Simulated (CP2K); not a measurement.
# Inner-shell spectrum of methylpyrazine

Wanted: line positions and strengths at the N K edge of methylpyrazine.

Main program and level: CP2K 2026.2; linear-response TDDFT with core-valence separation, all-electron GAPW.

## (1) The structure

Bond lengths: C1–C2 1.496 Å, C2–C3 1.392 Å, C3–N4 1.354 Å, N4–C5 1.351 Å, C5–C6 1.384 Å, C2–N7 1.356 Å, C6–N7 1.353 Å, C1–H8 1.094 Å, C1–H9 1.094 Å, C1–H10 1.095 Å, C3–H11 1.085 Å, C5–H12 1.084 Å, C6–H13 1.084 Å. Angles: C1–C2–C3 120.6°, C1–C2–N7 118.0°, C3–C2–N7 121.3°, C2–C1–H8 110.2°, C2–C1–H9 110.2°, C2–C1–H10 110.8°, H8–C1–H9 109.2°, H8–C1–H10 108.1°, H9–C1–H10 108.1°, C2–C3–N4 123.0°, C2–C3–H11 121.6°, N4–C3–H11 115.4°, C3–N4–C5 115.1°, N4–C5–C6 122.4°.

## (2) Relaxing the start structure

The start structure is a rough guess, built from the bonding pattern.

run.inp

```
&GLOBAL
  PROJECT mol
  RUN_TYPE GEO_OPT
  PRINT_LEVEL LOW
  PREFERRED_DIAG_LIBRARY SCALAPACK
&END GLOBAL
&MOTION
  &GEO_OPT
    OPTIMIZER BFGS
    MAX_ITER 60
    MAX_FORCE 6.0E-4
    MAX_DR 6.0E-3
    RMS_DR 3.0E-3
  &END GEO_OPT
&END MOTION
&FORCE_EVAL
  &DFT
    BASIS_SET_FILE_NAME BASIS_MOLOPT_UZH
    POTENTIAL_FILE_NAME POTENTIAL_UZH
    CHARGE 0
    &MGRID
      CUTOFF 320
      REL_CUTOFF 40
    &END MGRID
    &SCF
      EPS_SCF 1.0E-6
      MAX_SCF 60
    &END SCF
    &XC
      &XC_FUNCTIONAL PBE
      &END XC_FUNCTIONAL
    &END XC
  &END DFT
  &SUBSYS
    &CELL
      ABC 13 13 13
      PERIODIC XYZ
    &END CELL
    &TOPOLOGY
      &CENTER_COORDINATES
      &END CENTER_COORDINATES
    &END TOPOLOGY
    &COORD
      C     1.988000   -0.511200   -0.245200
      C     0.545400   -0.153000   -0.078500
      C     0.163900    0.871900    0.782100
      N    -1.127100    1.235100    0.968800
      C    -2.030800    0.527900    0.255400
      C    -1.662100   -0.493100   -0.603000
      N    -0.372000   -0.855300   -0.788900
      H     2.413400   -0.825400    0.712900
      H     2.550300    0.348000   -0.623800
      H     2.105000   -1.335200   -0.956500
      H     0.893800    1.436500    1.352500
      H    -3.069200    0.805700    0.393000
      H    -2.398600   -1.051700   -1.168800
    &END COORD
    &KIND C
      BASIS_SET TZV2P-MOLOPT-PBE-GTH-q4
      POTENTIAL GTH-PBE-q4
    &END KIND
    &KIND N
      BASIS_SET TZV2P-MOLOPT-PBE-GTH-q5
      POTENTIAL GTH-PBE-q5
    &END KIND
    &KIND H
      BASIS_SET TZV2P-MOLOPT-PBE-GTH-q1
      POTENTIAL GTH-PBE-q1
    &END KIND
  &END SUBSYS
&END FORCE_EVAL
```

Launch:

```sh
$ OMP_NUM_THREADS=2 cp2k.psmp -i run.inp -o run.out
```

Numbers of over 12 decimals in the logs are rounded to 6 here.

Log:

```text
 [... set-up and first SCF ...]
    17 DIIS/Diag.  0.78E-06    2.0     0.00000064       -51.8780440429  4.33E-13
  *** SCF run converged in    17 steps ***
  Electronic density on regular grids:        -36.0000000000        0.0000000000
  Core density on regular grids:               35.9999999975       -0.0000000025
  Total charge density on r-space grids:       -0.0000000025
  Total charge density g-space grids:          -0.0000000025
  Overlap energy of the core charge distribution:               2.75348e-06
[...]
Total charge density on r-space grids:       -0.0000000022
  Total charge density g-space grids:          -0.0000000022
  Overlap energy of the core charge distribution:               2.34368e-06
  Self energy of the core charge distribution:               -124.791425
  Core Hamiltonian energy:                                     38.335107
  Hartree energy:                                              50.438805
  Exchange-correlation energy:                                -15.861714
  Total energy:                                               -51.879225
 ENERGY| Total FORCE_EVAL ( QS ) energy [hartree]            -51.879225
```

Elapsed: 6.9 min, on 2 threads of Arm Neoverse N1, shared host; peak memory 1.2 GiB; 12 min of CPU time.

The optimisation converged. Bond lengths (Å): C1–C2 1.504, C2–C3 1.409, C2–N7 1.347, C3–N4 1.340, N4–C5 1.346, C5–C6 1.396, C6–N7 1.345, C–H 1.092 to 1.100.

## (3) N K edge, PBEh(45%), aug-cc-pVDZ

One atom of each bonding pattern is excited: N4 (bonded to 2 C) and N7 (bonded to 2 C).

run.inp

```
&GLOBAL
  PROJECT mol
  RUN_TYPE ENERGY
  PRINT_LEVEL LOW
  PREFERRED_DIAG_LIBRARY SCALAPACK
&END GLOBAL
&FORCE_EVAL
  &DFT
    BASIS_SET_FILE_NAME EMSL_BASIS_SETS
    POTENTIAL_FILE_NAME POTENTIAL
    AUTO_BASIS RI_XAS MEDIUM
    CHARGE 0
    &MGRID
      CUTOFF 300
      REL_CUTOFF 50
      NGRIDS 5
    &END MGRID
    &QS
      METHOD GAPW
    &END QS
    &POISSON
      PERIODIC NONE
      PSOLVER WAVELET
    &END POISSON
    &SCF
      SCF_GUESS ATOMIC
      EPS_SCF 1.0E-07
      MAX_SCF 60
    &END SCF
    &XC
      &XC_FUNCTIONAL
        &HYB_GGA_XC_PBEH
          _BETA 0.45
        &END HYB_GGA_XC_PBEH
      &END XC_FUNCTIONAL
      &HF
        FRACTION 0.45
        &MEMORY
          MAX_MEMORY 4800
        &END MEMORY
      &END HF
    &END XC
    &XAS_TDP
      &DONOR_STATES
        DEFINE_EXCITED BY_INDEX
        ATOM_LIST 4 7
        STATE_TYPES 1s 1s
        N_SEARCH 7
        LOCALIZE
      &END DONOR_STATES
      TAMM_DANCOFF T
      N_EXCITED 30
      GRID N 150 200
      &KERNEL
        RI_REGION 3
        &XC_FUNCTIONAL
          &HYB_GGA_XC_PBEH
            _BETA 0.45
          &END HYB_GGA_XC_PBEH
        &END XC_FUNCTIONAL
        &EXACT_EXCHANGE
          FRACTION 0.45
        &END EXACT_EXCHANGE
      &END KERNEL
    &END XAS_TDP
    &LOCALIZE
    &END LOCALIZE
  &END DFT
  &SUBSYS
    &CELL
      ABC 14 14 14
      PERIODIC NONE
    &END CELL
    &TOPOLOGY
      &CENTER_COORDINATES
      &END CENTER_COORDINATES
    &END TOPOLOGY
    &COORD
      C     2.001406   -0.489012   -0.251422
      C     0.548146   -0.144367   -0.077426
      C     0.129878    0.868928    0.808110
      N    -1.154330    1.205199    0.988423
      C    -2.043777    0.503820    0.261050
      C    -1.644265   -0.502215   -0.620082
      N    -0.353755   -0.838143   -0.798704
      H     2.454322   -0.793455    0.703126
      H     2.572685    0.375048   -0.620385
      H     2.101830   -1.310698   -0.968567
      H     0.866395    1.428779    1.391597
      H    -3.098541    0.756478    0.388653
      H    -2.379994   -1.060361   -1.204373
    &END COORD
    &KIND C
      BASIS_SET aug-cc-pVDZ
      POTENTIAL ALL
    &END KIND
    &KIND N
      BASIS_SET aug-cc-pVDZ
      POTENTIAL ALL
    &END KIND
    &KIND H
      BASIS_SET aug-cc-pVDZ
      POTENTIAL ALL
    &END KIND
  &END SUBSYS
&END FORCE_EVAL
```

Log:

```text
[banner, memory and clock lines left out]
 [... set-up lines ...]
 [... banner ...]
 TOTAL NUMBERS AND MAXIMUM NUMBERS
  Total number of            - Atomic kinds:                                   3
                             - Atoms:                                         13
                             - Shell sets:                                    86
                             - Shells:                                        93
                             - Primitive Cartesian functions:                161
                             - Cartesian basis functions:                    229
                             - Spherical basis functions:                    215
  Maximum angular momentum of the orbital basis functions:                     2
 SCF PARAMETERS         Density guess:                                    ATOMIC
                        max_scf:                                              60
                        max_scf_history:                                       0
                        max_diis:                                              4
                        eps_scf:                                        1.00E-07
                        eps_scf_history:                                0.00E+00
                        eps_diis:                                       1.00E-01
                        eps_eigval:                                     1.00E-05
                        level_shift [a.u.]:                             0.000000
                        Mixing method:                           DIRECT_P_MIXING
                        No outer SCF
 Extrapolation method: initial_guess
 Number of electrons:                                                         50
 Number of occupied orbitals:                                                 25
 Number of molecular orbitals:                                                25
 Number of orbital functions:                                                215
 Number of independent orbital functions:                                    215
 SCF WAVEFUNCTION OPTIMIZATION
  Step     Update method      Time    Convergence         Total energy    Change
     1 P_Mix/Diag. 0.40E+00   33.9     0.98740885      -305.4794059261 -3.05E+02
     2 P_Mix/Diag. 0.40E+00    6.8     0.42084015      -304.3608144384  1.12E+00
     3 P_Mix/Diag. 0.40E+00    6.8     0.24122656      -303.8533481183  5.07E-01
     4 P_Mix/Diag. 0.40E+00    6.7     0.13564042      -303.6111358525  2.42E-01
     5 P_Mix/Diag. 0.40E+00    6.7     0.07478698      -303.4889801769  1.22E-01
     6 DIIS/Diag.  0.39E-02    6.6     0.08540230      -303.4242916342  6.47E-02
     7 DIIS/Diag.  0.68E-03    6.6     0.00124017      -303.3400925819  8.42E-02
     8 DIIS/Diag.  0.25E-03    6.6     0.00054369      -303.3400948037 -2.22E-06
     9 DIIS/Diag.  0.22E-03    6.6     0.00046433      -303.3400951590 -3.55E-07
    10 DIIS/Diag.  0.54E-04    6.6     0.00004382      -303.3400952864 -1.27E-07
    11 DIIS/Diag.  0.14E-04    6.7     0.00002004      -303.3400952928 -6.34E-09
    12 DIIS/Diag.  0.10E-04    6.6     0.00000625      -303.3400952931 -3.57E-10
    13 DIIS/Diag.  0.31E-05    6.6     0.00000149      -303.3400952932 -6.01E-11
    14 DIIS/Diag.  0.82E-06    6.6     0.00000100      -303.3400952932 -1.72E-11
    15 DIIS/Diag.  0.42E-06    6.6     0.00000041      -303.3400952932 -1.19E-12
    16 DIIS/Diag.  0.15E-06    6.6     0.00000019      -303.3400952932 -5.68E-14
    17 DIIS/Diag.  0.90E-07    6.6     0.00000006      -303.3400952932 -1.14E-13
  *** SCF run converged in    17 steps ***
  Electronic density on regular grids:        -36.9317470784       13.0682529216
  Core density on regular grids:               50.0000000000       -0.0000000000
  Hard and soft densities (Lebedev):         -262.9046802522     -249.8364269733
  Total Rho_soft + Rho1_hard - Rho1_soft      -50.0000003573
  Total charge density (r-space):              -0.0000003573
  Total Rho_soft + Rho0_soft (g-space):        -0.0000004267
  Overlap energy of the core charge distribution:               8.17745e-06
  Self energy of the core charge distribution:               -249.625730
  Core Hamiltonian energy:                                    -48.719746
  Hartree energy:                                              95.965330
  Exchange-correlation energy:                                 -9.722172
  Hartree-Fock Exchange energy:                               -18.539434
  GAPW| Exc from hard and soft atomic rho1:                   -14.535771
  GAPW| local Eh = 1 center integrals:                        -58.162579
  Total energy:                                              -303.340095
  !===========================================================================!
  !                              XAS TDP                                      !
  !    Starting TDDFPT driven X-rays absorption spectroscopy calculations     !
  !===========================================================================!
  # Create and initialize the XAS_TDP environment
 LOCALIZE| The spread relative to a set of orbitals is computed
 LOCALIZE| Orbitals to be localized: Those with index between          1 and        7
 LOCALIZE| Spread defined by the Berry phase operator
 LOCALIZE| Optimal unitary transformation generated by Jacobi algorithm
  XAS_TDP| Reference calculation: Restricted Closed-Shell Kohn-Sham
  XAS_TDP| Tamm-Dancoff Approximation (TDA): On
  XAS_TDP| Transition Dipole Representation: VELOCITY
  XAS_TDP| EPS_PGF_XAS: 1.0E-05 (= EPS_PGF_ORB)
  XAS_TDP| EPS_FILTER: 1.0E-10
  XAS_TDP| Radial Grid(s) Info: Kind,  na,  nr
                                   N, 150, 200
  XAS_TDP| RI Region's Radius:  3.00 Ang
  XAS_TDP| XC Kernel Functional(s) used for the kernel:
 [... set-up lines ...]
  XAS_TDP| Exact Exchange Kernel: Yes
  EXACT_EXCHANGE| Scale: 0.450
  EXACT_EXCHANGE| Potential : Coulomb
  EXACT_EXCHANGE| EPS_SCREENING: 1.0E-08
  XAS_TDP| Overlap matrix occupation:  1.00
  # Localizing core orbitals for better identification
    Spread Functional     sum_in -w_i ln(|z_in|^2)    sum_in w_i(1-|z_in|^2)
                          sum_in w_i(1-|z_in|^2)/n
    Initial Spread (Berry) :                 0.9220652169        0.9205240994
                                             0.1315034428
    Localization by iterative Jacobi rotation
    Localization  for spin   1 converged in      2 iterations
    Spread Functional     sum_in -w_i ln(|z_in|^2)    sum_in w_i(1-|z_in|^2)
                          sum_in w_i(1-|z_in|^2)/n
    Total Spread (Berry) :                   0.6339804087        0.6334307512
                                             0.0904901073
  # Diagonalize localized MOs wrt the KS matrix in the subspace of each excited
    atom for better donor state identification.
  # Assign the relevant subset of the    7  lowest energy MOs to excited atoms
                    Associated    Associated        Distance to   MO spread (Ang^2)
  Spin  MO index    atom index     atom kind    MO center (Ang)   -w_i ln(|z_ij|^2)
     1         1             4             N          1.831E-04           1.985E-02
     1         2             7             N          1.782E-04           1.985E-02
  # Integrating the xc kernel on the atomic grids ...
      Excited atom, natoms in RI_REGION:
                 4                    8
                 7                    9
  # Computing the RI 3-center Coulomb integrals ...
  # Computing the RI 3-center Exchange integrals for batch    1(/   1) of 2 atoms of kind: N
  # Start of calculations for donor state of type 1s for atom   4 of kind N
    The following localized MO(s) have been associated with the donor state(s)
    based on the overlap with the components of a minimal STO basis:
                                             Spin   MO index     overlap(sum)
                                                1          1          0.99099
    The next best overlap for spin 1 is 0.00000 for MO with index    1
    Mulliken population analysis retricted to the associated MO(s) yields:
                                                  Spin  MO index     charge
                                                     1         1      0.991
    Calculations done:
    First singlet XAS excitation energy (eV):                394.528963
  # Start of calculations for donor state of type 1s for atom   7 of kind N
    The following localized MO(s) have been associated with the donor state(s)
    based on the overlap with the components of a minimal STO basis:
                                             Spin   MO index     overlap(sum)
                                                1          2          0.98988
    The next best overlap for spin 1 is 0.00000 for MO with index    1
    Mulliken population analysis retricted to the associated MO(s) yields:
                                                  Spin  MO index     charge
                                                     1         2      0.989
    Calculations done:
    First singlet XAS excitation energy (eV):                394.597926
  !===========================================================================!
  !     End of TDDFPT driven X-rays absorption spectroscopy calculations      !
  !===========================================================================!
 ENERGY| Total FORCE_EVAL ( QS ) energy [hartree]           -303.340095
```

Elapsed: 2.7 min, on 2 threads; peak memory 2.6 GiB.

215 basis functions. The leading line of an atom is its first one with 35 % of the strongest within 2.5 eV of its lowest line over the strength cut. The first lines with a strength over 0.0015, states within 0.01 eV together:

```csv
atom,energy (eV),states,"strength, one atom"
N4 (bonded to 2 C),394.53,1,0.0544
,401.69,1,0.0042
,402.18,1,0.0021
,402.46,2,0.0035
,402.66,1,0.0034
,402.83,1,0.0038
,403.23,1,0.0051
N7 (bonded to 2 C),394.60,1,0.0525
,400.37,1,0.0030
,401.20,1,0.0053
,401.60,1,0.0020
,401.81,1,0.0027
,402.46,2,0.0030
,402.71,1,0.0095
```

On this uncorrected scale the thresholds (GW2X ionisation energy less its shift, from the run below) lie at N4 401.2 and N7 401.1 eV; lines above them are discretised continuum.

Broadened with Gaussians of full width 0.5 eV, alike atoms added (oscillator strength per eV; rows of zeros left out):

```csv
E (eV),sum,N4,N7
394.00,0.007,0.005,0.002
394.25,0.069,0.043,0.026
394.50,0.189,0.101,0.088
394.75,0.136,0.059,0.076
395.00,0.026,0.009,0.017
395.25,0.001,0.000,0.001
399.50,0.001,0.000,0.001
399.75,0.001,0.000,0.000
400.00,0.002,0.000,0.002
400.25,0.006,0.001,0.005
400.50,0.008,0.003,0.005
400.75,0.008,0.004,0.004
401.00,0.012,0.003,0.009
401.25,0.016,0.003,0.013
401.50,0.016,0.007,0.009
401.75,0.018,0.009,0.009
402.00,0.013,0.006,0.006
402.25,0.017,0.009,0.007
402.50,0.038,0.015,0.022
402.75,0.054,0.019,0.035
403.00,0.039,0.015,0.024
403.25,0.029,0.017,0.012
403.50,0.041,0.027,0.013
403.75,0.051,0.033,0.017
404.00,0.048,0.028,0.020
404.25,0.064,0.037,0.028
404.50,0.070,0.040,0.030
```

## (4) GW2X correction, N K edge

Changed: GW2X switched on. The orbitals of the earlier run with this functional and basis are copied in, so most of the SCF is skipped.

Changes to run.inp since step 3:

```diff
@@ -25,3 +25,3 @@
     &SCF
-      SCF_GUESS ATOMIC
+      SCF_GUESS RESTART
       EPS_SCF 1.0E-07
@@ -64,2 +64,4 @@
       &END KERNEL
+      &GW2X
+      &END GW2X
     &END XAS_TDP
```

Log:

```text
 [... SCF ...]
 Total energy:                                              -303.340095
 [...]
  # Start of calculations for donor state of type 1s for atom   4 of kind N
    The following localized MO(s) have been associated with the donor state(s)
    based on the overlap with the components of a minimal STO basis:
                                             Spin   MO index     overlap(sum)
                                                1          1          0.99099
    The next best overlap for spin 1 is 0.00000 for MO with index    1
    Mulliken population analysis retricted to the associated MO(s) yields:
                                                  Spin  MO index     charge
                                                     1         1      0.991
    - GW2X correction for donor MO with spin  1 and MO index    1:
                             iteration                convergence (eV)
                                     1                       13.843100
                                     2                        3.901042
                                     3                        0.103757
                                     4                        0.000060
      Final GW2X shift for this donor MO (eV):   4.941115
    Calculations done:
    First singlet XAS excitation energy (eV):                399.470082
    Ionization potentials for XPS (GW2X):                    406.093034
  # Start of calculations for donor state of type 1s for atom   7 of kind N
    The following localized MO(s) have been associated with the donor state(s)
    based on the overlap with the components of a minimal STO basis:
                                             Spin   MO index     overlap(sum)
                                                1          2          0.98988
    The next best overlap for spin 1 is 0.00000 for MO with index    1
    Mulliken population analysis retricted to the associated MO(s) yields:
                                                  Spin  MO index     charge
                                                     1         2      0.989
    - GW2X correction for donor MO with spin  1 and MO index    2:
                             iteration                convergence (eV)
                                     1                       13.873686
                                     2                        3.968846
                                     3                        0.108234
                                     4                        0.000066
      Final GW2X shift for this donor MO (eV):   4.838473
    Calculations done:
    First singlet XAS excitation energy (eV):                399.436396
    Ionization potentials for XPS (GW2X):                    405.898771
  !===========================================================================!
  !     End of TDDFPT driven X-rays absorption spectroscopy calculations      !
  !===========================================================================!
 ENERGY| Total FORCE_EVAL ( QS ) energy [hartree]           -301.741460
```

Wall time 60 s (2 threads); peak memory 2.8 GiB; 1.8 min of CPU time.

The closing ENERGY line (-301.741 Ha) differs from the SCF total energy (-303.340 Ha); it is printed after the GW2X step and isn't used here.

Against PBEh(45%) in aug-cc-pVDZ, the leading lines move by +4.94 eV (N4, to 399.47) and +4.84 eV (N7, to 399.44).

```csv
atom,GW2X shift (eV),core ionisation energy (eV),leading line (eV),term value (eV)
N4,4.94,406.09,399.47,6.62
N7,4.84,405.90,399.44,6.46
```

(Part 1 of 2 ends here.)

[Banner, clock and machine lines of the logs are left out without a mark of their own.]

[Logs are printed without paths, hosts, clocks, repeated set-up lines and the standing remarks that a program may print on its own settings, such as how far it seeks lower states.]

[Hosts, paths, dates, database ids (printed as entryN), source tags and the programs' standing remarks are cut or masked in the printed files.]
